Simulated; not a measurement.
# CsNbS3 in I4/mmm, a phase reached by a soft mode: following an unstable mode, part 2 of 2

Which phase does CsNbS3 in I4/mmm, a phase reached by a soft mode fall into along its unstable mode, and how much energy does it gain?

DFT PBEsol, scalar-relativistic, plane waves, PAW; PAW set soft_1.

So far. Step 4 (The mode frozen in, largest atomic shift 0.04 Å): The run ends at a pressure of 0.12 GPa, with forces up to 0.086 eV/Å. Step 5 (Energy along the mode, all amplitudes (two of the runs …): The lowest of the steps tried is at 0.04 Å, 0.15 meV/atom below the parent; the bottom of the well need not coincide with a step.

The structure was built from a prototype and need not be the compound's stable phase.

## Step 6: Relaxation from the frozen mode

Starting from the lowest point found, all atoms and the cell are let go, so that strain and other modes of the same symmetry can join in.

Input file input.yaml:

```yaml
crystal:
  lattice:
    - [-3.4460550452, 3.4460550452, 4.8849840725]
    - [3.4460550452, -3.4460550452, 4.8849840725]
    - [3.4460550452, 3.4460550452, -4.8849840725]
  atoms:
    - { symbol: Cs, position: [0.75, 0.25, 0.5] }
    - { symbol: Cs, position: [0.25, 0.75, 0.5] }
    - { symbol: Nb, position: [0.0, 0.0, 0.0] }
    - { symbol: Nb, position: [0.5, 0.5, 0.0] }
    - { symbol: S, position: [0.75035695, 0.24964305, 0.0] }
    - { symbol: S, position: [0.24964305, 0.75035695, 0.0] }
    - { symbol: S, position: [0.7575482103, 0.7575482103, 0.0] }
    - { symbol: S, position: [0.2424517897, 0.2424517897, 0.0] }
    - { symbol: S, position: [0.2578507748, 0.2578507748, 0.5157015495] }
    - { symbol: S, position: [0.7421492252, 0.7421492252, 0.4842984505] }
kpoints:
  mp_grid: { grid: [6, 6, 6] }
hamiltonian:
  xc: pbesol
  pseudopotentials: { kind: paw, paw: { folder: soft_1 }, xc_functional: pbe }
scf:
  occupations: { method: methfessel_paxton, width: 0.2 }
output:
  forces: true
  stress: true
  eigenvalues: true
relax:
  adjacent_minimum: "off"
  f_tol: 0.002
  max_steps: 120
  cell: { stress_tol: 0.03 }
```

Started as:

```
$ dft run input.yaml --threads 4 --pin off --max-ram 16384MiB --backend cpu --events-out ev --progress --plain --runs-dir out
```

Numbers of over 12 decimals in the logs are rounded to 6 here.

The program printed:

```text
[...]
Crystal: 10 atoms, lattice volume = 232.043 Å³
Basis set: ecut = 420 eV, 4573 PW (Γ), exchange–correlation on 96×96×96 points (8 copies of the dense FFT grid, shifted against one another)
Bands: 50, of which v1, the nominal top of the filled ones, is band 40 counted from 1 (39 counted from 0)
Symmetry: 8 space group operations
[...]
k-points: 46 of 216
[...]
SCF iter   1: F=—  HF=-25486.055756 eV  |F-HF|=—  |Δ(HF+E_count)|=         —  Δρ=5.59e-2  dr2=1.61e1  ethr=3.10e-3  ⟨swp⟩=8.5  Hψ=10826  notcnv=0
[...]
SCF iter  10: F=-25482.318498 eV  HF=-25482.318498 eV  |F-HF|=2.47e-8  |Δ(HF+E_count)|=   4.09e-8  S|Δr|=    0.00e0  Δρ=2.59e-6  dr2=3.17e-8  ethr=1.25e-10  ⟨swp⟩=15.4  Hψ=11479  notcnv=0
SCF 1 converged in 10 iterations: F = -25482.318498 eV  dr2 = 3.17e-8
[...]
relax step   1: F+E_penalty+E_count = -25482.31849780 eV  Δ(F+E_penalty+E_count) = +0.000e0 eV  max|allowed force component| = 6.048e-2 eV/Å  Δτ_max = 0.0000 Å  P = +0.116 GPa  Ω = 232.043 Å³  (10 SCF iters, dr2 threshold 1.00e-7 eV, accepted)
Crystal: 10 atoms, lattice volume = 232.315 Å³
[...]
iter 1 solved again at ethr=6.26e-7 eV; its pass at ethr=3.10e-3 eV (dr2=5.01e-4 eV) is discarded
[...]
SCF iter   5: F=-25482.319928 eV  HF=-25482.319928 eV  |F-HF|=6.45e-9  |Δ(HF+E_count)|=   1.06e-7  S|Δr|=    0.00e0  Δρ=3.39e-6  dr2=5.25e-8  ethr=5.12e-10  ⟨swp⟩=5.0  Hψ=7684  notcnv=0
SCF 2 converged in 5 iterations: F = -25482.319928 eV  dr2 = 5.25e-8
relax step   2: F+E_penalty+E_count = -25482.31992750 eV  Δ(F+E_penalty+E_count) = -1.430e-3 eV  max|allowed force component| = 2.577e-2 eV/Å  Δτ_max = 0.0038 Å  P = -0.023 GPa  Ω = 232.315 Å³  energy of the carried Pulay correction = -2.301e-5 eV  (5 SCF iters, dr2 threshold 4.09e-7 eV, accepted)
Crystal: 10 atoms, lattice volume = 232.116 Å³
[...]
SCF iter   6: F=-25482.320206 eV  HF=-25482.320206 eV  |F-HF|=3.27e-10  |Δ(HF+E_count)|=   1.05e-8  S|Δr|=    0.00e0  Δρ=5.63e-7  dr2=1.29e-9  ethr=5.19e-11  ⟨swp⟩=6.4  Hψ=8910  notcnv=0
SCF 3 converged in 6 iterations: F = -25482.320206 eV  dr2 = 1.29e-9
[...]
relax step   3: F+E_penalty+E_count = -25482.32020573 eV  Δ(F+E_penalty+E_count) = -2.782e-4 eV  max|allowed force component| = 6.524e-3 eV/Å  Δτ_max = 0.0034 Å  P = +0.014 GPa  Ω = 232.116 Å³  energy of the carried Pulay correction = -6.179e-6 eV  (6 SCF iters, dr2 threshold 4.15e-8 eV, accepted)
[...]
relax step   4: F+E_penalty+E_count = -25482.32022524 eV  Δ(F+E_penalty+E_count) = -1.950e-5 eV  max|allowed force component| = 3.357e-3 eV/Å  Δτ_max = 0.0014 Å  P = -0.008 GPa  Ω = 232.150 Å³  energy of the carried Pulay correction = -9.115e-6 eV  (5 SCF iters, dr2 threshold 2.92e-9 eV, accepted)
[...]
relax step   5: F+E_penalty+E_count = -25482.31992584 eV  Δ(F+E_penalty+E_count) = +2.994e-4 eV  max|allowed force component| = 9.206e-3 eV/Å  Δτ_max = 0.0133 Å  P = -0.014 GPa  Ω = 232.140 Å³  energy of the carried Pulay correction = -8.283e-6 eV  (7 SCF iters, dr2 threshold 7.04e-10 eV, rejected (line search))
[...]
relax step   6: F+E_penalty+E_count = -25482.32023529 eV  Δ(F+E_penalty+E_count) = -1.005e-5 eV  max|allowed force component| = 1.097e-4 eV/Å  Δτ_max = 0.0017 Å  P = +0.003 GPa  Ω = 232.122 Å³  energy of the carried Pulay correction = -6.697e-6 eV  (8 SCF iters, accepted)
[...]
SCF iter   1: F=—  HF=-25482.320386 eV  |F-HF|=—  |Δ(HF+E_count)|=         —  Δρ=1.32e-5  dr2=5.44e-8  ethr=3.10e-6  ⟨swp⟩=3.1  Hψ=16185  notcnv=0
eigensolver tolerance schedule: the retry pair's looser diagonalisation over-reported the residual by 45555.21 of it (diagonalisation noise at an unbounded share of the residual, at the tolerance the schedule requests for it); recorded, not acted on — ethr = c·dr2/N_el stays at c = 1.0e-1
[...]
SCF iter   2: F=—  HF=-25482.320242 eV  |F-HF|=—  |Δ(HF+E_count)|=   1.44e-4  S|Δr|=    0.00e0  Δρ=6.70e-6  dr2=1.32e-8  ethr=6.81e-11  ⟨swp⟩=4.5  Hψ=6851  notcnv=0
[...]
SCF iter   5: F=-25482.320243 eV  HF=-25482.320243 eV  |F-HF|=0.00e0  |Δ(HF+E_count)|=  4.15e-10  S|Δr|=    0.00e0  Δρ=3.23e-8  dr2=2.98e-12  ethr=1.00e-12  ⟨swp⟩=9.3  Hψ=10375  notcnv=0
SCF 7 converged in 5 iterations: F = -25482.320243 eV  dr2 = 2.98e-12
relax step   7: F+E_penalty+E_count = -25482.32024278 eV  Δ(F+E_penalty+E_count) = -7.494e-6 eV  max|allowed force component| = 1.121e-4 eV/Å  Δτ_max = 0.0000 Å  P = +0.003 GPa  Ω = 232.122 Å³  stress off target by 3.68e-3 GPa  SCF on the basis re-selected at this cell (its energy is not comparable with the rows above)  (5 SCF iters)
basis re-selected at this cell: Δ(F+E_penalty+E_count) = -7.494e-6 eV, ΔP = -0.000 GPa vs the last step (what re-selecting the basis moved, of the pressure what is left beyond the Pulay correction that the steps carried, after the strain that the cell walked since its last selection, with what the two solves' SCF thresholds leave and, on support functions, any second-order correction that the steps lacked; it is no m [...]
SCF converged after 5 iterations
[...]
Free energy (F): -25482.320243 eV
[...]
Internal energy: -25482.336471 eV  (E = F + TS)
E sigma→0 (E₀):  -25482.324300 eV
Entropy (-TS):   0.016228 eV (1.623 meV/atom)
Fermi energy:    7.819335 eV
[...]
--- Forces (eV/Å), atoms counted from 1 ---
  atom   1  Cs     0.00000000     0.00000000     0.00000000
  atom   2  Cs    -0.00000000    -0.00000000     0.00000000
  atom   3  Nb    -0.00000000    -0.00000000    -0.00000000
  atom   4  Nb    -0.00000000    -0.00000000     0.00000000
  atom   5  S      0.00011206    -0.00011206     0.00000000
  atom   6  S     -0.00011206     0.00011206     0.00000000
  atom   7  S      0.00000000     0.00000000    -0.00008944
  atom   8  S      0.00000000     0.00000000     0.00008944
  atom   9  S     -0.00006708    -0.00006708     0.00000000
  atom  10  S      0.00006708     0.00006708     0.00000000
  max |Σ_I F_I| component: 2.49e-18 eV/Å
--- Stress (GPa, compression-positive) ---
        0.002005       0.001675       0.000000
        0.001675       0.002005      -0.000000
        0.000000       0.000000       0.003588
  P = ⅓ Tr σ = 0.0025 GPa (0.025 kbar)
--- Band table (eV; the first three rows and the last of 46) ---
  k-point 0: bands = [... 36 lower, 7.1766, 7.6047, 7.6047, 7.6084, 8.0063, 8.0065, 8.0862, 9.2671, ... 6 higher]
  k-point 1: bands = [... 36 lower, 7.2107, 7.2268, 7.5658, 7.5972, 7.9928, 8.3336, 8.3833, 9.3120, ... 6 higher]
  k-point 2: bands = [... 36 lower, 6.8988, 7.1209, 7.1211, 7.2256, 7.9667, 9.3428, 9.3518, 9.3682, ... 6 higher]
  k-point 45: bands = [... 36 lower, 6.5682, 7.0511, 7.0556, 7.2422, 7.9543, 9.3535, 9.7604, 9.7795, ... 6 higher]
--- Relaxed structure (6 steps of the walk, 5 accepted, 1 SCFs on fresh bases) ---
  F+E_penalty+E_count = -25482.32024278 eV   max|allowed force component| = 1.121e-4 eV/Å   (the final SCF, on the basis selected at the relaxed cell)
  cell:  # Å, volume = 232.1217 Å³
    - [-3.442701, 3.442701, 4.882417]
    - [3.442701, -3.442701, 4.882417]
    - [3.452404, 3.452404, -4.882417]
  atoms:
    - { symbol: Cs, position: [0.75, 0.25, 0.5] }
    - { symbol: Cs, position: [0.25, 0.75, 0.5] }
    - { symbol: Nb, position: [0, 0, 0] }
    - { symbol: Nb, position: [0.5, 0.5, 0] }
    - { symbol: S, position: [0.750007, 0.249993, 0.0] }
    - { symbol: S, position: [0.249993, 0.750007, 0.0] }
    - { symbol: S, position: [0.756888, 0.756888, 0] }
    - { symbol: S, position: [0.243112, 0.243112, 0] }
    - { symbol: S, position: [0.256894, 0.256894, 0.513788] }
    - { symbol: S, position: [0.743106, 0.743106, 0.486212] }
```

Run time: 51 s. Hardware: 4 threads of Arm Neoverse V2, shared host; peak memory 0.89 GiB; 3.3 min of CPU time.

Step by step:

```csv
step,energy less that of the first step (eV),largest force component (eV/Å),pressure (GPa),volume (Å³)
1,0.0000,0.0605,0.12,232.04
2,-0.0014,0.0258,-0.02,232.31
3,-0.0017,0.0065,0.01,232.12
4,-0.0017,0.0034,-0.01,232.15
5,-0.0014,0.0092,-0.01,232.14
6,-0.0017,0.0001,0.00,232.12
7*,-0.0017,0.0001,0.00,232.12
```

Relaxation steps marked * repeat the geometry before them on a plane-wave basis chosen anew for their cell, so energy and pressure can jump there. Relaxation step 5 was tried and not accepted.

The run keeps the 8 symmetry operations that it works with, so distortions that break them were not tested.

```csv
cell as run,before,after,change
a (Å),6.900,6.895,-0.1 %
b (Å),6.900,6.895,-0.1 %
c (Å),6.900,6.905,+0.1 %
α (°),120.08,120.05,-0.0 %
β (°),120.08,120.05,-0.0 %
γ (°),89.86,89.84,-0.0 %
volume (Å³/atom),23.20,23.21,+0.0 %
```

Numbers from this step:

```
pressure          : 0.002533 GPa
volume per atom   : 23.21 Å³
gap on the k-mesh : 0.2289 eV
```

The distorted start has space group Fmmm; the relaxation ends in I4/mcm.

## Step 7: The new phase in its own primitive cell

The relaxed structure is symmetrised, reduced to its primitive cell and relaxed tightly, as its phonons need.

input.yaml, the sections that differ from step 6:

```yaml
crystal:
  lattice:
    - [-3.4523970797, 3.4523970797, 4.8687145487]
    - [3.4523970797, -3.4523970797, 4.8687145487]
    - [3.4523970797, 3.4523970797, -4.8687145487]
  atoms:
    - { symbol: Cs, position: [0.75, 0.75, 0.0] }
    - { symbol: Cs, position: [0.25, 0.25, 0.0] }
    - { symbol: Nb, position: [0.5, 0.0, 0.5] }
    - { symbol: Nb, position: [0.0, 0.5, 0.5] }
    - { symbol: S, position: [0.25, 0.75, 0.5] }
    - { symbol: S, position: [0.75, 0.25, 0.5] }
    - { symbol: S, position: [0.256887686, 0.243112314, 0.5] }
    - { symbol: S, position: [0.743112314, 0.756887686, 0.5] }
    - { symbol: S, position: [0.243112314, 0.743112314, 0.9862246279] }
    - { symbol: S, position: [0.756887686, 0.256887686, 0.0137753721] }
relax:
  adjacent_minimum: "off"
  f_tol: 0.001
  max_steps: 60
  cell: { stress_tol: 0.01 }
# kpoints, hamiltonian, scf, output: as in step 6
```

The program printed:

```text
[...]
Crystal: 10 atoms, lattice volume = 232.122 Å³
Basis set: ecut = 420 eV, 4573 PW (Γ), exchange–correlation on 96×96×96 points (8 copies of the dense FFT grid, shifted against one another)
Bands: 50, of which v1, the nominal top of the filled ones, is band 40 counted from 1 (39 counted from 0)
Symmetry: 16 space group operations
[...]
k-points: 30 of 216
[...]
- { symbol: Nb, position: [0.5, 0.0, 0.5] }
    - { symbol: Nb, position: [0.0, 0.5, 0.5] }
    - { symbol: S, position: [0.25, 0.75, 0.500000] }
    - { symbol: S, position: [0.75, 0.25, 0.500000] }
    - { symbol: S, position: [0.256887686025, 0.243112, 0.5] }
    - { symbol: S, position: [0.743112313975, 0.756888, 0.5] }
    - { symbol: S, position: [0.243112, 0.743112313975, 0.98622462795] }
    - { symbol: S, position: [0.756888, 0.256888, 0.013775] }
[key lines of the parts left out:]
SCF converged after 6 iterations
Free energy (F): -25482.320243 eV
Fermi energy:    7.819333 eV
P = ⅓ Tr σ = 0.0022 GPa (0.022 kbar)
```

Run time: 12 s. Hardware: 4 threads; peak memory 0.79 GiB.

Little changed from the start: no atom moved by 0.005 Å and no cell edge by 0.1 %.

This step gave:

```yaml
pressure: 0.002217 GPa
gap_on_the_k_mesh: 0.2290 eV
direct_gap_on_mesh: 0.2331 eV
```

The largest force component left is 0.099 meV/Å and the pressure is 0.002 GPa, within the tolerances set. The cell now holds 23.21 Å³/atom.

## Step 8: Modes of the new phase

A relaxed structure may still be a saddle point, so its zone-centre modes are computed. No field response is asked.

input.yaml, the sections that differ from step 7:

```yaml
crystal:
  lattice:
    - [-3.4523970797, 3.4523970797, 4.8687145487]
    - [3.4523970797, -3.4523970797, 4.8687145487]
    - [3.4523970797, 3.4523970797, -4.8687145487]
  atoms:
    - { symbol: Cs, position: [0.75, 0.75, 0.0] }
    - { symbol: Cs, position: [0.25, 0.25, 0.0] }
    - { symbol: Nb, position: [0.5, 0.0, 0.5] }
    - { symbol: Nb, position: [0.0, 0.5, 0.5] }
    - { symbol: S, position: [0.25, 0.75, 0.5] }
    - { symbol: S, position: [0.75, 0.25, 0.5] }
    - { symbol: S, position: [0.256887686, 0.243112314, 0.5] }
    - { symbol: S, position: [0.743112314, 0.756887686, 0.5] }
    - { symbol: S, position: [0.243112314, 0.743112314, 0.986224628] }
    - { symbol: S, position: [0.756887686, 0.256887686, 0.013775372] }
output:
  eigenvalues: true
phonons:
  method: dfpt
# kpoints, hamiltonian, scf: as in step 7
# relax: removed
```

The program printed:

```text
[...]
Crystal: 10 atoms, lattice volume = 232.122 Å³
Basis set: ecut = 420 eV, 4573 PW (Γ), exchange–correlation on 96×96×96 points (8 copies of the dense FFT grid, shifted against one another)
Bands: 50, of which v1, the nominal top of the filled ones, is band 40 counted from 1 (39 counted from 0)
Symmetry: 16 space group operations
k-points: 112 of 216 (irreducible under 1 space group operation, time reversal used)
[...]
SCF iter   1: F=—  HF=-25486.080006 eV  |F-HF|=—  |Δ(HF+E_count)|=         —  Δρ=5.60e-2  dr2=1.63e1  ethr=3.10e-3  ⟨swp⟩=8.6  Hψ=26575  notcnv=0
[...]
SCF iter  13: F=-25482.320243 eV  HF=-25482.320243 eV  |F-HF|=3.64e-12  |Δ(HF+E_count)|=  7.28e-12  S|Δr|=    0.00e0  Δρ=3.51e-8  dr2=3.56e-12  ethr=1.00e-12  ⟨swp⟩=16.5  Hψ=36083  notcnv=0
SCF 1 converged in 13 iterations: F = -25482.320243 eV  dr2 = 3.56e-12
[...]
SCF converged after 13 iterations
[...]
Free energy (F): -25482.320243 eV
[...]
Internal energy: -25482.336460 eV  (E = F + TS)
E sigma→0 (E₀):  -25482.324297 eV
Entropy (-TS):   0.016217 eV (1.622 meV/atom)
Fermi energy:    7.819333 eV
[...]
--- Band table (eV; the first three rows and the last of 112) ---
  k-point 0: bands = [... 36 lower, 7.1765, 7.6047, 7.6047, 7.6084, 8.0064, 8.0064, 8.0861, 9.2671, ... 6 higher]
  k-point 1: bands = [... 36 lower, 7.2108, 7.2268, 7.5658, 7.5972, 7.9929, 8.3335, 8.3832, 9.3120, ... 6 higher]
  k-point 2: bands = [... 36 lower, 6.8988, 7.1209, 7.1211, 7.2255, 7.9667, 9.3428, 9.3518, 9.3682, ... 6 higher]
  k-point 111: bands = [... 36 lower, 6.5574, 7.0443, 7.0443, 7.1371, 8.0432, 9.3269, 9.7559, 9.7559, ... 6 higher]
[...]
ASR residual: 7.428e-5 → 0.000e0 eV/Å²; symmetrization residual: 7.235e-6 eV/Å²
[...]
```

Wall time 5.3 min (4 threads); peak memory 4.4 GiB; 21 min of CPU time.

Numbers from this step:

```yaml
sum_rule_residual_before_enforcement: 7.43e-5 eV/Å²
highest_optical_mode_at_the_zone_centre_no_lo_to_term: 445.8 cm⁻¹
lowest_optical_zone_centre_mode: 74.15 cm⁻¹
```

Patterns of degenerate modes are one choice out of their space. Modes at Γ, with each element's share of the kinetic energy:

```csv
mode,frequency (cm⁻¹),symmetry,Cs %,Nb %,S %
1,0.0,acoustic,41,29,30
2,0.0,acoustic,41,29,30
3,0.0,acoustic,41,29,30
4,74.2,Eg,98,0,2
5,74.2,Eg,98,0,2
6,74.4,A2g,97,0,3
7,75.0,A2u,30,67,4
8,77.7,Eu,28,69,3
9,77.7,Eu,28,69,3
10,104.3,Eg,0,0,100
11,104.3,Eg,0,0,100
12,109.0,B1g,0,0,100
13,115.3,Eu,30,14,55
14,115.3,Eu,30,14,55
15,121.8,A2u,29,4,67
16,121.8,B2g,0,0,100
17,161.3,B1u,0,0,100
18,163.1,Eu,0,0,100
19,163.1,Eu,0,0,100
20,205.7,Eu,1,68,31
21,205.7,Eu,1,68,31
22,208.0,B1u,0,100,0
23,220.9,A2g,3,0,97
24,223.7,Eg,2,0,98
25,223.7,Eg,2,0,98
26,248.9,A1g,0,0,100
27,292.6,A2u,0,1,99
28,313.6,Eu,0,19,81
29,313.6,Eu,0,19,81
30,445.8,B2g,0,0,100
```

Displacements in mode 4 (74.2 cm⁻¹), the largest set to 1:
```
Cs1  1.00  0.04  0.00
Cs2 -1.00 -0.04  0.00
Nb3  0.00  0.00  0.00
Nb4  0.00  0.00  0.00
S5  -0.21  0.01  0.00
S6   0.21 -0.01  0.00
S7   0.00  0.00  0.18
S8   0.00  0.00 -0.18
S9   0.00  0.00 -0.17
S10  0.00  0.00  0.17
```

Displacements in mode 21 (205.7 cm⁻¹), the largest set to 1:
```
Cs1  0.00  0.08  0.00
Cs2  0.00  0.08  0.00
Nb3 -0.99  0.27  0.00
Nb4  1.00  0.32  0.00
S5  -0.02 -0.84  0.00
S6  -0.02 -0.84  0.00
S7  -0.58 -0.19  0.00
S8  -0.58 -0.19  0.00
S9   0.57 -0.16  0.00
S10  0.57 -0.16  0.00
```

Before it was imposed, the acoustic sum rule was missed by 7.4e-5 eV/Å². Small misses are needed for a sound result but don't prove that mesh and cutoff are converged. The lowest optical mode is real, 74.2 cm⁻¹.

## Step 9: The phases reached

The phases reached along the modes that were followed are set side by side.

Energies are those of the first relaxation, on the mesh of the frozen mode; space group, volume and gap are those of the last relaxation. Phases, by row:

```csv
mode frozen in,space group,energy from parent (meV/atom),volume (Å³/atom),gap on mesh (eV),lowest zone-centre optical mode (cm⁻¹),largest shift (Å)
parent,I4/mmm,0,23.2,0.071,–,–
"q = (0, 0, 0), 98i cm⁻¹",I4/mcm,-0.27,23.21,0.229,74.2,0.037
```

## Step 10: Results

| Item | Value |
| --- | --- |
| unstable mode of the parent | q = (0, 0, 0), 98i cm⁻¹ |
| depth at the lowest point sampled | 0.15 meV/atom |
| largest atomic shift at that point | 0.04 Å |
| space group reached (within 0.01 Å) | I4/mcm |
| energy gained over the parent (first relaxation, on the mesh of the frozen mode) | 0.272 meV/atom |
| volume per atom, phase reached | 23.2 Å³ |
| gap on the k-mesh, phase reached | 0.229 eV |
| lowest optical zone-centre mode, phase reached | 74.2 cm⁻¹ |
| highest optical mode at the zone centre (no LO-TO term), phase reached | 446 cm⁻¹ |

Along this mode the structure falls into I4/mcm, 0.272 meV/atom below the parent. At the parent's cell the well is 0.15 meV/atom deep on the steps tried, with its lowest point at a shift of 0.04 Å. Relaxing atoms and cell changes the gain by +0.12 meV/atom against the lowest step (energies at zero smearing). The new phase has no imaginary mode at the zone centre of its cell; other wavevectors were not checked. How so shallow a well moves with the k mesh was not tested. Each path keeps the symmetry of its pattern, so a lower phase may lie along a pattern not tried. Spin-orbit coupling is left out, which can matter for the heavy elements here. The PAW files were made for PBE and serve the other functionals too. The starting cell was built on a prototype and not taken from a measurement, so the phase need not exist.

[Logs are printed without paths, hosts, clocks, repeated set-up lines and the standing remarks that a program may print on its own settings, such as how far it seeks lower states.]

[Hosts, paths, dates, database ids (printed as entryN), source tags and the programs' standing remarks are cut or masked in the printed files.]
